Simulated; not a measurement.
# Ge (2H polytype, cell built by hand): band edges, effective masses and transport

How do electrons and holes move in Ge (2H polytype, cell built by hand)? Find the band edges, their curvature and the transport coefficients against doping.

Program: an electronic-structure code. Level of theory: DFT r2SCAN, scalar-relativistic, plane waves, PAW; PAW set soft_1. Results are calculated unless marked as measured.

Report form: the programs' logs are mostly left out.

This is not the structure that Ge takes at ambient pressure and room temperature (diamond type); it is a model or a phase of other conditions.

### 1. The structure

The structure is hexagonal, space group P6_3/mmc (No. 194). Conventional cell: a = 4.000 Å, b = 4.000 Å, c = 6.532 Å, α = 90.00°, β = 90.00°, γ = 120.00°. Nearest to Ge lie 4 Ge at 2.45 Å.

### 2. A first look on a coarse mesh

A coarse mesh with broad smearing shows cheaply whether there is a gap and how far the cell is from rest. The later settings follow from it.

File input.yaml:

```yaml
crystal:
  lattice:
    - [4.0, 0.0, 0.0]
    - [-2.0, 3.464102, 0.0]
    - [0.0, 0.0, 6.531973]
  atoms:
    - { symbol: Ge, position: [0.333333, 0.666667, 0.5625] }
    - { symbol: Ge, position: [0.666667, 0.333333, 0.0625] }
    - { symbol: Ge, position: [0.333333, 0.666667, 0.9375] }
    - { symbol: Ge, position: [0.666667, 0.333333, 0.4375] }
kpoints:
  mp_grid: { grid: [6, 6, 4] }
hamiltonian:
  xc: r2scan
  pseudopotentials: { kind: paw, paw: { folder: soft_1 } }
scf:
  occupations: { method: gaussian, width: 0.1 }
output:
  forces: true
  stress: true
  eigenvalues: true
```

The run is started by

```
$ dft run input.yaml --threads 4 --pin off --max-ram 9216MiB --backend cpu --events-out ev --progress --plain --runs-dir out
```

It took 4.3 s on 4 threads of Intel Xeon at 2.50GHz (Skylake/Cascade Lake), shared host; peak memory 0.61 GiB; 15 s of CPU time.

Numbers from this step:

```yaml
free_energy: -17211.5503 eV
energy_at_zero_smearing: -17211.5498 eV
smearing_term_ts: 0.001105 eV
pressure: 0.5728 GPa
energy_per_atom: -4302.8874 eV
volume_per_atom: 22.63 Å³/atom
gap_on_the_ground_state_mesh: 0 eV
```

The cell starts near rest (0.6 GPa), and the mesh shows no gap.

### 3. Relaxing the structure, k-mesh 12×12×8, smearing width 0.1 eV

Band edges move by tens of meV for each per cent of volume, so cell and ions are relaxed before anything is read from the bands.

Edit input.yaml of step 2 so:

```diff
@@ -11,3 +11,3 @@
 kpoints:
-  mp_grid: { grid: [6, 6, 4] }
+  mp_grid: { grid: [12, 12, 8] }
 hamiltonian:
@@ -21 +21,6 @@
   eigenvalues: true
+relax:
+  adjacent_minimum: "off"
+  f_tol: 0.005
+  max_steps: 80
+  cell: { stress_tol: 0.05 }
```

Run time: 74 s. Hardware: 4 threads; peak memory 0.81 GiB; 4.6 min of CPU time.

The steps of the relaxation:

```
step  energy less that of the first step (eV)  largest force component (eV/Å)  pressure (GPa)  volume (Å³)
   1                                   0.0000                          0.0354            0.59        90.51
   2                                  -0.0021                          0.1162            0.02        91.15
   3                                  -0.0053                          0.0223            0.05        91.14
   4                                  -0.0053                          0.0046            0.01        91.20
  5*                                  -0.0054                          0.0047            0.01        91.20
```

Relaxation steps marked * repeat the geometry before them on a plane-wave basis chosen anew for their cell, so energy and pressure can jump there.

Forces are held to the 24 operations that the run works with; a distortion that breaks them can't arise in this run.

| conventional cell, symmetrised | before | after | change |
| --- | --- | --- | --- |
| a (Å) | 4.000 | 3.995 | -0.1 % |
| b (Å) | 4.000 | 3.995 | -0.1 % |
| c (Å) | 6.532 | 6.599 | +1.0 % |
| volume (Å³/atom) | 22.63 | 22.80 | +0.8 % |

Final coordinates:

```xyz
4
Lattice="3.9946 0.0000 0.0000 -1.9973 3.4595 0.0000 0.0000 0.0000 6.5993" Properties=species:S:1:pos:R:3 pbc="T T T"
Ge    0.0000    2.3063    3.7153
Ge    1.9973    1.1532    0.4156
Ge    0.0000    2.3063    6.1836
Ge    1.9973    1.1532    2.8840
```

Numbers from this step:

| Item | Value |
| --- | --- |
| free energy | -17211.5912 eV |
| energy at zero smearing | -17211.5911 eV |
| pressure | 0.01029 GPa |
| energy per atom | -4302.8978 eV |
| volume per atom | 22.80 Å³/atom |
| VBM k | 0, 0, 0 |
| CBM k | 0, 0, 0 |
| gap on the ground-state mesh | 0.09828 eV |
| direct gap on the ground-state mesh | 0.09828 eV |

The relaxation ends with a largest force component of 0.0047 eV/Å and a pressure of 0.01 GPa.

### 4. Relaxing the structure, k-mesh 9×9×6, smearing width 0.01 eV

This relaxation starts from the cell in which the run before ended, with a plane-wave basis chosen for that cell.

input.yaml, the sections that differ from step 3:

```yaml
crystal:
  lattice:
    - [3.994635685, 0.0, 0.0]
    - [-1.9973178425, 3.4594559821, 0.0]
    - [0.0, 0.0, 6.599290498]
  atoms:
    - { symbol: Ge, position: [0.3333333333, 0.6666666667, 0.5629833952] }
    - { symbol: Ge, position: [0.6666666667, 0.3333333333, 0.0629833952] }
    - { symbol: Ge, position: [0.3333333333, 0.6666666667, 0.9370166048] }
    - { symbol: Ge, position: [0.6666666667, 0.3333333333, 0.4370166048] }
kpoints:
  mp_grid: { grid: [9, 9, 6] }
scf:
  occupations: { method: gaussian, width: 0.01 }
# hamiltonian, output, relax: as in step 3
```

It took 19 s on 4 threads; peak memory 0.7 GiB.

Little changed from the start: no atom moved by 0.005 Å and no cell edge by 0.1 %.

Numbers from this step:

```yaml
free_energy: -17211.5876 eV
pressure: -0.009699 GPa
energy_per_atom: -4302.8969 eV
gap_on_the_ground_state_mesh: 0.09823 eV
direct_gap_on_the_ground_state_mesh: 0.09823 eV
```

For the gap on the ground-state mesh, step 3 gave 0.0983 eV; this run, with k-mesh 9×9×6 and smearing width 0.01 eV, gives 0.0982 eV.

### 5. Tight relaxation

The runs that follow take small differences, which need a base closer to rest than an ordinary relaxation gives.

Edit input.yaml of step 4 so:

```diff
@@ -23,4 +23,4 @@
   adjacent_minimum: "off"
-  f_tol: 0.005
-  max_steps: 80
-  cell: { stress_tol: 0.05 }
+  f_tol: 0.001
+  max_steps: 60
+  cell: { stress_tol: 0.01 }
```

It took 31 s on 4 threads; peak memory 0.7 GiB; 1.8 min of CPU time.

Little changed from the start: no atom moved by 0.005 Å and no cell edge by 0.1 %.

This step gave:

```
pressure                            : -0.001102 GPa
gap on the ground-state mesh        : 0.09926 eV
direct gap on the ground-state mesh : 0.09926 eV
```

### 6. Bands over the whole zone

Transport needs the bands over the whole zone. They are solved at fixed density on 18×18×8 points, with empty bands.

File input.yaml:

```yaml
crystal:
  lattice:
    - [3.9943878352, 0.0, 0.0]
    - [-1.9971939176, 3.4592413378, 0.0]
    - [0.0, 0.0, 6.5993598384]
  atoms:
    - { symbol: Ge, position: [0.3333333333, 0.6666666667, 0.5629593093] }
    - { symbol: Ge, position: [0.6666666667, 0.3333333333, 0.0629593093] }
    - { symbol: Ge, position: [0.3333333333, 0.6666666667, 0.9370406907] }
    - { symbol: Ge, position: [0.6666666667, 0.3333333333, 0.4370406907] }
kpoints:
  mp_grid: { grid: [9, 9, 6] }
  band_path:
    path:
      - [[0.0, 0.0, 0.0], [0.5, 0.0, 0.0], [0.33333333, 0.33333333, 0.0], [0.0, 0.0, 0.0], [0.0, 0.0, 0.5], [0.5, 0.0, 0.5], [0.33333333, 0.33333333, 0.5], [0.0, 0.0, 0.5]]
      - [[0.5, 0.0, 0.5], [0.5, 0.0, 0.0]]
      - [[0.33333333, 0.33333333, 0.5], [0.33333333, 0.33333333, 0.0]]
    npoints: 8
hamiltonian:
  xc: r2scan
  pseudopotentials: { kind: paw, paw: { folder: soft_1 } }
scf:
  occupations: { method: gaussian, width: 0.01 }
  n_extra_bands: 10
output:
  eigenvalues: true
  boltztrap: { nscf_kmesh: [18, 18, 8] }
checkpoint:
  read: start.run
  write: ck
  compress: false
  write_wavefunctions: false
  write_every: 100000
```

Run time: 29 s. Hardware: 4 threads; peak memory 0.76 GiB.

Electronic bands along the path, in eV, zero at the Fermi level of the run; v1 is the highest filled band, c1 the lowest empty one:

| point | v4 | v3 | v2 | v1 | c1 | c2 | c3 | c4 |
| --- | --- | --- | --- | --- | --- | --- | --- | --- |
| Γ | -1.73 | -0.35 | -0.05 | -0.05 | 0.05 | 0.24 | 2.26 | 2.26 |
| halfway | -4.26 | -2.73 | -1.54 | -1.04 | 1.03 | 1.92 | 3.35 | 3.53 |
| M | -4.92 | -3.39 | -3.07 | -1.70 | 0.59 | 1.79 | 3.67 | 3.79 |
| halfway | -4.96 | -4.10 | -3.21 | -2.80 | 2.14 | 2.43 | 3.37 | 5.07 |
| K | -5.34 | -3.77 | -3.77 | -3.50 | 1.50 | 4.79 | 4.79 | 5.33 |
| halfway | -4.72 | -3.60 | -1.78 | -1.68 | 2.30 | 2.51 | 2.87 | 3.57 |
| Γ | -1.73 | -0.35 | -0.05 | -0.05 | 0.05 | 0.24 | 2.26 | 2.26 |
| halfway | -1.56 | -1.56 | -0.43 | -0.43 | 0.25 | 1.47 | 2.65 | 2.65 |
| A | -1.07 | -1.07 | -1.07 | -1.07 | 0.83 | 0.83 | 3.43 | 3.43 |
| halfway | -3.11 | -3.11 | -2.05 | -2.05 | 1.41 | 1.41 | 3.69 | 3.69 |
| L | -2.83 | -2.83 | -2.70 | -2.70 | 0.59 | 0.59 | 2.22 | 2.22 |
| halfway | -3.94 | -3.94 | -2.46 | -2.46 | 1.24 | 1.24 | 3.43 | 3.43 |
| H | -4.62 | -4.62 | -2.31 | -2.31 | 1.36 | 1.36 | 4.26 | 4.26 |
| halfway | -3.00 | -3.00 | -2.84 | -2.84 | 2.39 | 2.39 | 3.36 | 3.36 |
| A | -1.07 | -1.07 | -1.07 | -1.07 | 0.83 | 0.83 | 3.43 | 3.43 |
| jump to L | -2.83 | -2.83 | -2.70 | -2.70 | 0.59 | 0.59 | 2.22 | 2.22 |
| halfway | -4.24 | -3.21 | -2.55 | -2.05 | 0.72 | 0.74 | 2.99 | 3.66 |
| M | -4.92 | -3.39 | -3.07 | -1.70 | 0.59 | 1.79 | 3.67 | 3.79 |
| jump to H | -4.62 | -4.62 | -2.31 | -2.31 | 1.36 | 1.36 | 4.26 | 4.26 |
| halfway | -5.15 | -3.90 | -3.12 | -3.12 | 2.32 | 2.75 | 2.75 | 5.83 |
| K | -5.34 | -3.77 | -3.77 | -3.50 | 1.50 | 4.79 | 4.79 | 5.33 |

The path shows a direct gap of 0.10 eV (valence top at Γ, conduction bottom at Γ).

### 7. Search between mesh points

An extremum need not lie on a mesh point. Small steps around each candidate give slope and curvature, and a Newton step moves towards the true extremum.

input.yaml, the sections that differ from step 6:

```yaml
kpoints:
  mp_grid: { grid: [9, 9, 6] }
output:
  eigenvalues: true
  eigenstates:
    kpoints:
      - [0.0, 0.444444444, 0.375]
      - [0.032075015, 0.428406937, 0.375]
      - [0.0, 0.472222222, 0.375]
      - [0.0, 0.444444444, 0.427992993]
      - [0.022680461, 0.452746069, 0.375]
      - [0.022680461, 0.413462359, 0.375]
      - [0.022680461, 0.433104214, 0.412471705]
      - [0.022680461, 0.433104214, 0.337528295]
      - [0.0, 0.464086299, 0.412471705]
      - [0.0, 0.464086299, 0.337528295]
      - [-0.032075015, 0.460481952, 0.375]
      - [0.0, 0.416666667, 0.375]
      - [0.0, 0.444444444, 0.322007007]
      - [-0.022680461, 0.43614282, 0.375]
      - [-0.022680461, 0.47542653, 0.375]
      - [-0.022680461, 0.455784675, 0.337528295]
      - [-0.022680461, 0.455784675, 0.412471705]
      - [0.0, 0.424802589, 0.337528295]
      - [0.0, 0.424802589, 0.412471705]
# crystal, hamiltonian, scf, checkpoint: as in step 6
```

Wall time 8.6 s (4 threads); peak memory 0.65 GiB.

### 8. Search between mesh points

input.yaml, the sections that differ from step 7:

```yaml
output:
  eigenvalues: true
  eigenstates:
    kpoints:
      - [0.0, 0.453680946, 0.371985256]
      - [0.010691672, 0.44833511, 0.371985256]
      - [0.0, 0.462940206, 0.371985256]
      - [0.0, 0.453680946, 0.389649587]
      - [0.007560154, 0.456448155, 0.371985256]
      - [0.007560154, 0.443353584, 0.371985256]
      - [0.007560154, 0.449900869, 0.384475824]
      - [0.007560154, 0.449900869, 0.359494688]
      - [0.0, 0.460228231, 0.384475824]
      - [0.0, 0.460228231, 0.359494688]
      - [-0.010691672, 0.459026782, 0.371985256]
      - [0.0, 0.444421687, 0.371985256]
      - [0.0, 0.453680946, 0.354320925]
      - [-0.007560154, 0.450913738, 0.371985256]
      - [-0.007560154, 0.464008308, 0.371985256]
      - [-0.007560154, 0.457461023, 0.359494688]
      - [-0.007560154, 0.457461023, 0.384475824]
      - [0.0, 0.447133661, 0.359494688]
      - [0.0, 0.447133661, 0.384475824]
# crystal, kpoints, hamiltonian, scf, checkpoint: as in step 7
```

Run time: 8 s. Hardware: 4 threads; peak memory 0.65 GiB.

### 9. Curvature at the band edges

Central differences along 13 directions give the curvature at each extremum. Two step lengths are used, which the caption names.

input.yaml, the sections that differ from step 8:

```yaml
output:
  eigenvalues: true
  eigenstates:
    kpoints:
      - [0.0, 0.0, 0.0]
      - [0.005085813, -0.002542906, 0.0]
      - [0.0, 0.004404443, 0.0]
      - [0.0, 0.0, 0.008402566]
      - [0.003596213, 0.001316305, 0.0]
      - [0.003596213, -0.004912518, 0.0]
      - [0.003596213, -0.001798106, 0.005941511]
      - [0.003596213, -0.001798106, -0.005941511]
      [... 204 more points cut here ...]
# crystal, kpoints, hamiltonian, scf, checkpoint: as in step 8
```

Elapsed: 28 s, on 4 threads; peak memory 0.81 GiB.

This step gave:

```
gap                             : 0.0993 eV
least direct gap at the extrema : 0.0993 eV
```

Principal masses from central differences at 0.008 and 0.03 1/Å; none where several bands meet, where no mass tensor could be fitted or where the gap at the point is too small for a parabola. Band extrema:

```csv
band,point,k1,k2,k3,valleys in the zone,degeneracy,E - E_VBM (eV),direct gap there (eV),m1 (m_e),m2 (m_e),m3 (m_e),DOS mass of one valley (m_e),conductivity mass (m_e),non-parabolicity (1/eV)
conduction,Γ,0,0,0,1,1,0.0993,0.0993,-,-,-,-,-,-
conduction,"(0,0.45,0.37)",0,0.4519,0.3707,12,1,0.397,2.685,0.149,0.162,5.15,0.499,0.23,-
conduction,M,0,-0.5,0,3,1,0.6431,2.292,0.108,1.29,1.37,0.576,0.28,0.18
valence,Γ,0,0,0,1,2,0,0.0993,-,-,-,-,-,-
```

Cartesian directions of the cell. Directional masses, by row:

```csv
band,point,branch from the edge,offset from the edge (eV),m along 100 (m_e),m along 010 (m_e),m along 001 (m_e),m along 110 (m_e),m along 101 (m_e),m along 011 (m_e),m along 111 (m_e)
conduction,Γ,1,0,0.0735,0.0735,1.05,0.0735,0.137,0.137,0.106
conduction,"(0,0.45,0.37)",1,0,0.162,2.04,0.157,0.3,0.159,0.48,0.29
conduction,M,1,0,0.108,1.37,1.28,0.201,0.2,1.33,0.28
valence,Γ,1,0,0.472,0.472,0.468,0.472,0.47,0.47,0.471
```

The refined gap is 0.099 eV, within a few meV of the value on the ground-state mesh.

(Continued in part 2 of 2.)

[Launcher and loader lines and one remark on files are left out of these logs.]

[Logs are printed without paths, hosts, clocks, repeated set-up lines and the standing remarks that a program may print on its own settings, such as how far it seeks lower states.]

[Hosts, paths, dates, database ids (printed as entryN), source tags and the programs' standing remarks are cut or masked in the printed files.]
